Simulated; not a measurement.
## AlGaP2 (zincblende [001] superlattice) (P-4m2): the gap up the ladder of methods

Aim: the gap of AlGaP2 (zincblende [001] superlattice) (P-4m2) at several levels of theory on one structure, with the time that each takes.

Calculated with an electronic-structure code; density functionals, hybrids and G0W0, plane waves, PAW.

The structure was built from a prototype and need not be the compound's stable phase.

## Step 1: Set-up

Symmetry: P-4m2, No. 115, tetragonal system. Conventional cell: a = 3.832 Å, b = 3.832 Å, c = 5.405 Å, α = 90.00°, β = 90.00°, γ = 90.00°. Ga has 4 P at 2.34 Å nearest. Nearest to P lie 2 Ga at 2.34 Å and 2 Al at 2.35 Å. Al has 4 P at 2.35 Å nearest. It derives from GaP. Farther neighbours are not listed.

Coordinates:

```cif
data_structure
_symmetry_space_group_name_H-M 'P 1'
_symmetry_Int_Tables_number 1
_cell_length_a 3.8318
_cell_length_b 3.8318
_cell_length_c 5.4048
_cell_angle_alpha 90.000
_cell_angle_beta 90.000
_cell_angle_gamma 90.000
_cell_volume 79.36
loop_
_atom_site_label
_atom_site_type_symbol
_atom_site_fract_x
_atom_site_fract_y
_atom_site_fract_z
_atom_site_occupancy
Ga1 Ga 0.00000 0.00000 0.12499 1
P2 P 0.50000 0.00000 0.37424 1
Al3 Al 0.50000 0.50000 0.62499 1
P4 P 0.00000 0.50000 0.87574 1
```

The structure was relaxed with LDA. The runs that relaxed it are not among those shown. The default PAW set here is soft_2. Its files were made with PBE.

## Step 2: LDA on the 6×6×4 mesh

Levels along a band path and on the mesh show where this functional puts the band edges.

This step: DFT, LDA, plane waves, PAW.

Contents of input.yaml:

```yaml
crystal:
  lattice:
    - [3.8317978724, 0.0, 0.0]
    - [0.0, 3.8317970841, 0.0]
    - [0.0, 0.0, 5.4048412169]
  atoms:
    - { symbol: Ga, position: [0.0, 0.0, 0.124988612] }
    - { symbol: P, position: [0.5, 0.0, 0.3742376891] }
    - { symbol: Al, position: [0.5, 0.5, 0.6249884889] }
    - { symbol: P, position: [0.0, 0.5, 0.8757393448] }
kpoints:
  mp_grid: { grid: [6, 6, 4] }
  band_path:
    path:
      - [[0.0, 0.0, 0.0], [0.0, 0.5, 0.0], [0.5, 0.5, 0.0], [0.0, 0.0, 0.0], [0.0, 0.0, 0.5], [0.0, 0.5, 0.5], [0.5, 0.5, 0.5], [0.0, 0.0, 0.5]]
      - [[0.0, 0.5, 0.0], [0.0, 0.5, 0.5]]
      - [[0.5, 0.5, 0.0], [0.5, 0.5, 0.5]]
    npoints: 10
hamiltonian:
  xc: lda
scf:
  occupations: { method: fermi_dirac, width: 0.02 }
  n_extra_bands: 5
output:
  eigenvalues: true
  write_density: true
  write_potential: true
  elf: true
  volumetric_format: npy
```

Run with:

```sh
$ dft run input.yaml --threads 3 --pin off --max-ram 92160MiB --backend cuda --events-out ev --progress --plain --runs-dir out --devices 1 --max-vram 13GiB  # rebuilt from the run's record
```

Numbers of over 12 decimals in the logs are rounded to 6 here.

What it wrote:

```text
scf.n_extra_bands = 5 over 13 filled bands (N_el = 26.0): the run solves 18 bands
GPUs: using 1 of 1 available (devices: 1).
Engine: dft, x86_64-unknown-linux-gnu
Pseudopotentials: kind: paw
Pseudopotential: Ga, paw, valence charge 13, recommended cutoff 420 eV (normal), Ga.paw
Pseudopotential: P, paw, valence charge 5, recommended cutoff 420 eV (normal), P.paw
Pseudopotential: Al, paw, valence charge 3, recommended cutoff 420 eV (normal), Al.paw
Functional definition: SPW92
  exchange = slater_x
  correlation = pw_c
device memory: the entry about to start is reckoned to put 1.0 GiB on a device that reports 40.5 GiB free (of which the cap on the GPU budget leaves the run 13.0 GiB)
GPU FFT provider: cuFFT
GPU libraries: cuBLAS 13.8.2, cuFFT 12.4.0, cuSOLVER 12.3.4
Crystal: 4 atoms, lattice volume = 79.358 Å³
Basis set: ecut = 420 eV, 1523 PW (Γ)
Bands: 18, of which v1, the nominal top of the filled ones, is band 13 counted from 1 (12 counted from 0)
Symmetry: 8 space group operations
Space group: P-4m2 (ITA 115), of the structure as read, at distance tolerance 4.3e-5 Å
k-points: 30 of 144 (time reversal used)
Non-local potential: Ga, projectors of the file, l = 0: 2, l = 1: 2, l = 2: 3, l = 3: 1
Non-local potential: P, projectors of the file, l = 0: 2, l = 1: 2, l = 2: 2
Non-local potential: Al, projectors of the file, l = 0: 2, l = 1: 2, l = 2: 1
PAW form: soft (Blöchl's): semilocal exchange-correlation on the pseudo side does not see the compensation charge
PAW frozen core: Ga, regenerated for the run's functional, and the local potential with it (the file was generated under x = pbe(κ = 0.804, μ = 0.219515), c = pbe(β = 0.066725))
PAW frozen core: P, regenerated for the run's functional, and the local potential with it (the file was generated under x = pbe(κ = 0.804, μ = 0.219515), c = pbe(β = 0.066725))
PAW frozen core: Al, regenerated for the run's functional, and the local potential with it (the file was generated under x = pbe(κ = 0.804, μ = 0.219515), c = pbe(β = 0.066725))
PAW one-centre angular grid: Ga, 590 points (default); XC on 64 Gauss nodes
PAW one-centre angular grid: P, 110 points (default); XC on 64 Gauss nodes
PAW one-centre angular grid: Al, 110 points (default); XC on 64 Gauss nodes
Initial density: superposition of atomic densities (neutral atoms: chi_scale 0, normalization atom), corrected by the library's trained network
Initial wavefunctions: pseudopotential atomic-orbital guess
GPU buffer pool allocated for 29160 grid points (all kernels)
GPU transforms: local potential and band sums: pruned to the plane-wave sphere, on 25×25×40
Functional: x = slater, c = lda
SCF iter   1: F=—  HF=-5673.793405 eV  |F-HF|=—  |Δ(HF+E_count)|=         —  Δρ=5.47e-3  dr2=2.33e-2  ethr=1.77e-3  ⟨swp⟩=9.1  Hψ=3807  notcnv=0
preconditioner: auto → none  [insulator: Δε(μ)=1.386 eV  Ē_g=12.727 eV  σ=0.020 eV  W_gap=1.00  n_scr=14 (ndim 8)  ℏωp=21.3 eV  f_vac=0.000  D(μ)=0.00/eV (n_scr^D=0)  ε∞_Penn≈3.8]
SCF iter   2: F=—  HF=-5673.784625 eV  |F-HF|=—  |Δ(HF+E_count)|=   8.78e-3  Δρ=2.59e-3  dr2=2.81e-3  ethr=8.95e-5  ⟨swp⟩=3.3  Hψ=1236  notcnv=0  defer=30
SCF iter   3: F=—  HF=-5673.784044 eV  |F-HF|=—  |Δ(HF+E_count)|=   5.81e-4  Δρ=9.01e-4  dr2=8.04e-4  ethr=1.08e-5  ⟨swp⟩=2.1  Hψ=1025  notcnv=0  defer=30
SCF iter   4: F=—  HF=-5673.783810 eV  |F-HF|=—  |Δ(HF+E_count)|=   2.34e-4  Δρ=3.32e-4  dr2=1.28e-4  ethr=3.09e-6  ⟨swp⟩=2.0  Hψ=965  notcnv=0  defer=30
SCF iter   5: F=—  HF=-5673.783785 eV  |F-HF|=—  |Δ(HF+E_count)|=   2.54e-5  Δρ=8.13e-5  dr2=8.49e-6  ethr=4.92e-7  ⟨swp⟩=2.2  Hψ=676  notcnv=0  defer=30
SCF iter   6: F=—  HF=-5673.783826 eV  |F-HF|=—  |Δ(HF+E_count)|=   4.09e-5  Δρ=1.70e-5  dr2=2.23e-7  ethr=3.27e-8  ⟨swp⟩=2.7  Hψ=1063  notcnv=0  defer=30
SCF iter   7: F=-5673.783826 eV  HF=-5673.783826 eV  |F-HF|=4.15e-9  |Δ(HF+E_count)|=   8.88e-9  Δρ=3.80e-6  dr2=1.00e-8  ethr=3.85e-10  ⟨swp⟩=7.8  Hψ=1950  notcnv=0
SCF 1 converged in 7 iterations: F = -5673.783826 eV  dr2 = 1.00e-8
[...]
device memory: the entry about to start is reckoned to put 1.9 GiB on a device that reports 34.4 GiB free (of which the cap on the GPU budget leaves the run 13.0 GiB)
NSCF: frozen V_eff on 93 k-points, pencils in batches of 32, up to order 80
SCF converged after 7 iterations
Free energy (F): -5673.783826 eV
Harris-Foulkes:  -5673.783826 eV  (|F-HF|=4.15e-9)
Internal energy: -5673.783826 eV  (E = F + TS)
E sigma→0 (E₀):  -5673.783826 eV
Fermi energy:    6.817101 eV
--- Per-component energies (eV) ---
  E_band       = -63.878403
  E_kinetic    = 282.185593
  E_local      = -2578.074215  (includes V_loc(G=0)·N_el)
  E_nonlocal   = 509.023831
  E_hartree    = 1184.383549
  E_xc         = -231.481642
  E_vxc        = -210.894321  (∫ρ·V_xc dr)
  E_paw        = -3436.661280  (= ΣΔE_a)
  E_vpaw       = -434.889516  (= ΣTr[D̂ρ^β])
  E_aug_tail   = -0.000115  (compensation charges beyond the density's cutoff)
  E_ewald      = -1405.178445
  E_core_change = 2.018899  (= ΣΔE_core)
  E_smearing   = -0.000000  (= −TS)
  E_closure    = 0.000000  (closes the sum)
  Σ components = -5673.783826   (vs F -5673.783826, Δ=0.00e0)
--- Band table (eV; the first three rows and the last of 30) ---
  k-point 0: bands = [... 9 lower, 3.6178, 6.0573, 6.1010, 6.1010, 7.5896, 7.8278, 8.9140, 10.2411, ... 1 higher]
  k-point 1: bands = [... 9 lower, 3.8563, 4.7892, 5.5263, 5.5263, 7.6906, 8.5857, 9.5467, 10.0241, ... 1 higher]
  k-point 2: bands = [... 9 lower, 4.4078, 4.4078, 4.7096, 4.7096, 8.2681, 8.6156, 9.9268, 9.9584, ... 1 higher]
  k-point 29: bands = [... 9 lower, 2.4748, 2.7199, 2.8507, 2.8507, 10.4972, 10.4972, 11.2655, 11.8065, ... 1 higher]
```

It took 5 s on 1 × NVIDIA H100 80GB HBM3 (shared by 6 runs) with 3 threads of AMD EPYC 7R13 (Zen 3), shared host; peak memory 0.92 GiB.

In the SCF lines HF is the Harris–Foulkes energy and dr2 the Hartree energy of the density residual, in eV; the loop may stop once dr2 is under the threshold and the program's other checks hold. Hψ counts applications of the Hamiltonian.

This step gave:

```
filled bands         : 13
gap                  : 1.419 eV
valence top at       : Γ
conduction bottom at : k = (0.450, 0.450, 0.000)
least direct gap     : 1.489 eV
```

Over mesh and path the gap is 1.419 eV, from k = Γ to k = (0.450, 0.450, 0.000). The least direct gap found is 1.489 eV, at k = Γ. On the 6×6×4 mesh alone the same run gives 1.431 eV, so that mesh misses an edge of LDA: 1.431 − 1.419 = +0.012 eV.

## Step 3: LDA+SOC on the 6×6×4 mesh

This run has two-component orbitals with spin-orbit coupling.

This step: DFT, LDA with spin-orbit coupling, plane waves, PAW.

input.yaml, the sections that differ from step 2:

```yaml
kpoints:
  mp_grid: { grid: [6, 6, 4] }
  band_path:
    path:
      - [0.0, 0.0, 0.0]
      - [0.0, 0.5, 0.0]
      - [0.5, 0.5, 0.0]
      - [0.0, 0.0, 0.5]
      - [0.0, 0.5, 0.5]
      - [0.5, 0.5, 0.5]
      - [0.45, 0.45, 0.0]
    npoints: 1
scf:
  occupations: { method: fixed }
  n_extra_bands: 10
magnetization:
  noncollinear: true
  spin_orbit: true
output:
  eigenvalues: true
# crystal, hamiltonian: as in step 2
```

What it wrote:

```text
[...]
GPUs: using 1 of 1 available (devices: 1).
[...]
non-collinear run that drives no moment, with spin-orbit: no starting moment large enough to seed its density (crystal.atoms[].spin), no starting occupations that ask for one, no magnetisation constraint and no magnetic field, so the semilocal B_xc is pinned to zero
[...]
GPU FFT provider: cuFFT
GPU libraries: cuBLAS 13.8.2, cuFFT 12.4.0, cuSOLVER 12.3.4
Crystal: 4 atoms, lattice volume = 79.358 Å³
Basis set: ecut = 420 eV, 1523 PW (Γ)
Bands: 36, of which v1, the nominal top of the filled ones, is band 26 counted from 1 (25 counted from 0)
Symmetry: 8 space group operations + 8 with time reversal
[...]
k-points: 30 of 144 (time reversal used)
Projection manifold: j_resolved (fully-relativistic pseudo-atomic orbitals)
[...]
GPU buffer pool allocated for 29160 grid points (all kernels)
[...]
SCF converged after 8 iterations
Magnetization: |M| = 0.0000 μB,  M = (+0.0000, +0.0000, +0.0000) μB
Absolute magnetization: 0.0000 μB (∫|m|)
  site 0: m = (+0.0000, +0.0000, +0.0000) μB, |m| = 0.0000 μB  (R = 0.97 Å)
  site 1: m = (+0.0000, +0.0000, +0.0000) μB, |m| = 0.0000 μB  (R = 0.97 Å)
  site 2: m = (+0.0000, +0.0000, +0.0000) μB, |m| = 0.0000 μB  (R = 0.97 Å)
  site 3: m = (+0.0000, +0.0000, +0.0000) μB, |m| = 0.0000 μB  (R = 0.97 Å)
Free energy (F): -5673.864982 eV
[...]
Internal energy: -5673.864982 eV  (E = F + TS)
E sigma→0 (E₀):  -5673.864982 eV
Fermi energy:    6.125769 eV
[...]
--- Band table (eV; the first three rows and the last of 30) ---
  k-point 0: bands = [... 22 lower, 6.1039, 6.1039, 6.1258, 6.1258, 7.5895, 7.5895, 7.8282, 7.8282, ... 6 higher]
  k-point 1: bands = [... 22 lower, 5.5094, 5.5094, 5.5432, 5.5432, 7.6905, 7.6905, 8.5858, 8.5858, ... 6 higher]
  k-point 2: bands = [... 22 lower, 4.6945, 4.6945, 4.7245, 4.7245, 8.2681, 8.2681, 8.6147, 8.6147, ... 6 higher]
  k-point 29: bands = [... 22 lower, 2.8353, 2.8353, 2.8661, 2.8661, 10.4956, 10.4956, 10.4984, 10.4984, ... 6 higher]
```

The job ended after 4.3 s (1 × NVIDIA H100 80GB HBM3 (shared by 6 runs) with 3 threads; peak memory 0.93 GiB; 8.1 s of CPU time).

This step gave:

```yaml
gap: 1.392 eV
valence_top_at: Γ
conduction_bottom_at: k = (0.450, 0.450, 0.000)
least_direct_gap: 1.464 eV
```

Over mesh and listed points the gap is 1.392 eV, from k = Γ to k = (0.450, 0.450, 0.000). The least direct gap found is 1.464 eV, at k = Γ. On the 6×6×4 mesh alone the same run gives 1.401 eV, so that mesh misses an edge of LDA+SOC: 1.401 − 1.392 = +0.009 eV. LDA+SOC against LDA: 1.392 − 1.419 = −0.027 eV, with the same mesh, set of files (read in its fully relativistic form for the spin-orbit run) and cutoff, and both edges at the same k points. The spin-orbit run sees mesh and listed points alone, so its gap is an upper bound: the coupling can move an edge off these points, the more so as this crystal has no centre of inversion, and the change over the zone, its sign included where it is small, is not known.

## Step 4: HSE06 on the 4×4×4 mesh

HSE06 mixes in a quarter of exact exchange at short range.

This step: DFT, HSE06, plane waves, PAW.

Edit input.yaml of step 3 so:

```diff
@@ -11,3 +11,3 @@
 kpoints:
-  mp_grid: { grid: [6, 6, 4] }
+  mp_grid: { grid: [4, 4, 4] }
   band_path:
@@ -23,10 +23,11 @@
 hamiltonian:
-  xc: lda
+  xc: hse06
 scf:
   occupations: { method: fixed }
-  n_extra_bands: 10
-magnetization:
-  noncollinear: true
-  spin_orbit: true
+  n_extra_bands: 5
 output:
   eigenvalues: true
+  write_density: true
+  write_potential: true
+  elf: true
+  volumetric_format: npy
```

What it wrote:

```text
[...]
GPUs: using 1 of 1 available (devices: 1).
[...]
davidson cushion auto → on  (no smearing: the cushion is to keep the highest requested band from converging to the state above it; pin scf.eigensolver.cushion to override)
[...]
GPU FFT provider: cuFFT
GPU libraries: cuBLAS 13.8.2, cuFFT 12.4.0, cuSOLVER 12.3.4
Crystal: 4 atoms, lattice volume = 79.358 Å³
Basis set: ecut = 420 eV, 1523 PW (Γ)
[...]
Fermi energy:    5.854308 eV
[...]
--- Band table (eV; the first three rows and the last of 18) ---
  k-point 0: bands = [... 9 lower, 3.1526, 5.8444, 5.8543, 5.8543, 8.1470, 8.5585, 9.8023, 11.0149, ... 1 higher]
  k-point 1: bands = [... 9 lower, 3.4180, 4.5554, 5.2494, 5.2494, 8.3154, 9.2701, 10.3081, 10.9259, ... 1 higher]
  k-point 2: bands = [... 9 lower, 4.0322, 4.0322, 4.3581, 4.3581, 8.9648, 9.2944, 10.7203, 10.7251, ... 1 higher]
  k-point 17: bands = [... 9 lower, 1.9965, 2.1759, 2.4000, 2.4000, 11.1869, 11.1869, 12.2847, 12.7127, ... 1 higher]
[key lines of the parts left out:]
Free energy (F): -5835.952296 eV
```

Wall time 13 s (1 × NVIDIA H100 80GB HBM3 (shared by 6 runs) with 3 threads); peak memory 1.4 GiB.

This step gave:

| Quantity | Value |
| --- | --- |
| gap | 2.240 eV |
| valence top at | Γ |
| conduction bottom at | M |
| least direct gap | 2.293 eV |
| exact-exchange fraction | 0.25 |

Over mesh and listed points the gap is 2.240 eV, from k = Γ to k = (0.500, 0.500, 0.000). The least direct gap found is 2.293 eV, at k = Γ. HSE06 against LDA: 2.240 − 1.419 = +0.821 eV. The runs also differ in mesh (6×6×4 and 4×4×4), and the conduction bottom lies at another k point, so how much of this comes from the functional alone is not known.

## Step 5: G0W0@LDA, 4×4×4 mesh, 236 empty bands, screening to 120 eV

G0W0 replaces the xc potential by a self-energy built once from the orbitals of the start. Levels are corrected in the window of bands that the input names, at points of the mesh.

This step: G0W0 on LDA, plane waves, PAW.

Contents of input.yaml:

```yaml
crystal:
  lattice:
    - [3.8317978724, 0.0, 0.0]
    - [0.0, 3.8317970841, 0.0]
    - [0.0, 0.0, 5.4048412169]
  atoms:
    - { symbol: Ga, position: [0.0, 0.0, 0.124988612] }
    - { symbol: P, position: [0.5, 0.0, 0.3742376891] }
    - { symbol: Al, position: [0.5, 0.5, 0.6249884889] }
    - { symbol: P, position: [0.0, 0.5, 0.8757393448] }
kpoints:
  mp_grid: { grid: [4, 4, 4] }
hamiltonian:
  xc: lda
scf:
  occupations: { method: fixed }
gw:
  n_empty_bands: 236
  ecut_chi: 120.0
  qp_bands: [v2, c2]
  qp_kpoints: band_edges
  screening: { model: contour_deformation }
```

What it wrote:

```text
GPUs: using 1 of 1 available (devices: 1).
[...]
GPU FFT provider: cuFFT
GPU libraries: cuBLAS 13.8.2, cuFFT 12.4.0, cuSOLVER 12.3.4
Crystal: 4 atoms, lattice volume = 79.358 Å³
Basis set: ecut = 420 eV, 1523 PW (Γ)
Bands: 17, of which v1, the nominal top of the filled ones, is band 13 counted from 1 (12 counted from 0)
Symmetry: 8 space group operations
[...]
k-points: 18 of 64 (time reversal used)
[...]
1    15      8.5882    -6.8657    -4.1511   -11.3883  0.7810     8.9615     8.9597  root
[...]
15    12      3.6398   -15.8564     2.1386   -13.2233  0.7406     3.1406     3.1453  root
    15    13      3.7041   -15.7916     2.2553   -12.9999  0.7375     3.1621     3.1677  root
    15    14      7.5350    -6.2070    -3.7637   -10.2214  0.7905     7.7864     7.7857  root
    15    15      7.5350    -6.2070    -3.7637   -10.2214  0.7905     7.7864     7.7857  root
[key lines of the parts left out:]
SCF converged after 7 iterations
Free energy (F): -5673.705018 eV
Fermi energy:    6.115654 eV
```

Run time: 20 s. Hardware: 1 × NVIDIA H100 80GB HBM3 (shared by 6 runs) with 3 threads; peak memory 1.3 GiB; 38 s of CPU time.

Numbers from this step:

| Item | Value |
| --- | --- |
| bands summed | 249 |
| RPA ε∞ on this mesh (eigenvalues) | 10.10, 12.04, 12.04 |
| plane waves in the screening matrix | 229 |
| G0W0 gap over the corrected points | 2.098 eV |
| k of the valence top | 0, 0, 0 |
| k of the conduction bottom | -0.5, -0.5, 0 |
| starting gap on the mesh | 1.419 eV |
| Z at the valence top | 0.7622 |
| Z at the conduction bottom | 0.7905 |
| least direct G0W0 gap over the corrected points | 2.156 eV |

Over 8 of 18 irreducible mesh points the G0W0 gap is 2.098 eV, from k = Γ to k = (-0.500, -0.500, 0.000). The LDA gap of this run on the mesh is 1.419 eV. The two states that bound the G0W0 gap lie that far apart at the start, so the correction of the gap is 2.098 − 1.419 = +0.679 eV.

## Step 6: The ladder

Each gap is the least one over the points named; times are wall times on shared hosts, not benchmarks. A G0W0 time includes the run's own self-consistent start. Runs with listed points see these and the mesh alone, so an edge that moves elsewhere is missed. Rows marked * are further runs, not shown as steps, whose inputs differ from the G0W0 step on the same start in the columns given; solver thresholds can differ too. Symmetry makes (0.500, 0.500, 0.000) and (-0.500, -0.500, 0.000) one point.

```csv
level,mesh,"files, cutoff","bands summed, screening",points,gap (eV),valence top,conduction bottom,least direct gap (eV),time
LDA,6×6×4,"soft_2 PAW, 420 eV",-,mesh and path,1.419,Γ,"(0.450, 0.450, 0.000)",1.489,5 s
LDA+SOC,6×6×4,"soft_2 PAW, 420 eV",-,mesh and listed points,1.392,Γ,"(0.450, 0.450, 0.000)",1.464,4.3 s
HSE06,4×4×4,"soft_2 PAW, 420 eV",-,mesh and listed points,2.240,Γ,"(0.500, 0.500, 0.000)",2.293,13 s
G0W0@LDA*,4×4×4,"soft_2 PAW, 420 eV","72, 48 eV",8 of 18 irreducible mesh points,1.852,Γ,"(-0.500, -0.500, 0.000)",1.909,11 s
G0W0@LDA,4×4×4,"soft_2 PAW, 420 eV","249, 120 eV",8 of 18 irreducible mesh points,2.098,Γ,"(-0.500, -0.500, 0.000)",2.156,20 s
```

## Step 7: What came out

```json
{
  "LDA, over mesh and path": "1.419 eV",
  "LDA+SOC, over mesh and listed points": "1.392 eV",
  "HSE06, over mesh and listed points": "2.240 eV",
  "G0W0@LDA (249 bands, 4×4×4), over 8 of 18 irreducible mesh points": "2.098 eV",
  "known limits": "finite bands, screening cutoff and k mesh; no spin-orbit coupling in G0W0; d shells not analysed"
}
```

**Reading.** The rows run from 1.392 eV (LDA+SOC) to 2.240 eV (HSE06). They differ in mesh, bands and screening cutoff of G0W0 and the points over which the gap was sought as well as in level, so only pairs that share these are like for like. LDA+SOC against LDA: 1.392 − 1.419 = −0.027 eV, with the same mesh, set of files (read in its fully relativistic form for the spin-orbit run) and cutoff, and both edges at the same k points. The spin-orbit run sees mesh and listed points alone, so its gap is an upper bound: the coupling can move an edge off these points, the more so as this crystal has no centre of inversion, and the change over the zone, its sign included where it is small, is not known. G0W0@LDA (249 bands, 4×4×4) moves the gap of its own start on the mesh by 2.098 − 1.419 = +0.679 eV, between the same two levels. Over mesh and path, LDA puts the conduction bottom at k = (0.450, 0.450, 0.000), which is no corrected point. The start's gap on the mesh of the G0W0 run, 1.419 eV, is no wider than the 1.419 eV found there (the runs differ in mesh (6×6×4 and 4×4×4)), so it is not shown that this mesh misses an edge. Levels at other points were not corrected, so a lower G0W0 gap elsewhere in the zone is not ruled out. What spin-orbit coupling does to the G0W0 levels was not computed, so no sum with the G0W0 gap is formed. For G0W0@LDA: from 72 bands and 48 eV to 249 bands and 120 eV the gap moves by 2.098 − 1.852 = +0.246 eV; bands and screening cutoff rise together, so their parts are not told apart. Two runs can't test a law of convergence, so the limit is not known. The G0W0 runs are scalar-relativistic. One-shot GW is known to converge slowly in bands for compounds with shallow d shells. The cell holds Ga; the filling of the d shell and its place against the gap were not analysed here. No pair of G0W0 runs that differ in the mesh alone is shown (4×4×4 is a supercell whose nearest images lie 15 Å apart), so the error from the mesh is not known here. G0W0 is shown with one set of atomic data (soft_2 PAW), so the error from the files is not known here.

[Paths, hosts, dates, memory and timing lines, banners, echoed tables and standing remarks are left out of the program output.]

[Logs are printed without paths, hosts, clocks, repeated set-up lines and the standing remarks that a program may print on its own settings, such as how far it seeks lower states.]

[Runs of the session that timed out or met a known fault of the program may be left out.]

[Cells called generated may have been cut or substituted from an entry of the Crystallography Open Database or the Materials Project.]

[Hosts, paths, dates, database ids (printed as entryN), source tags and the programs' standing remarks are cut or masked in the printed files.]

[Where an RPA ε∞ is given, it is that of the G0W0 mesh and is not shown converged in it. Names of k-points follow the symmetry that the program found, which can be lower than the space group named. Band edges on a path are those of the sampled points; other points can move an edge, and change direct to indirect where valleys lie close.]

[Hybrid gaps are those of their k-mesh and are not shown converged in it.]
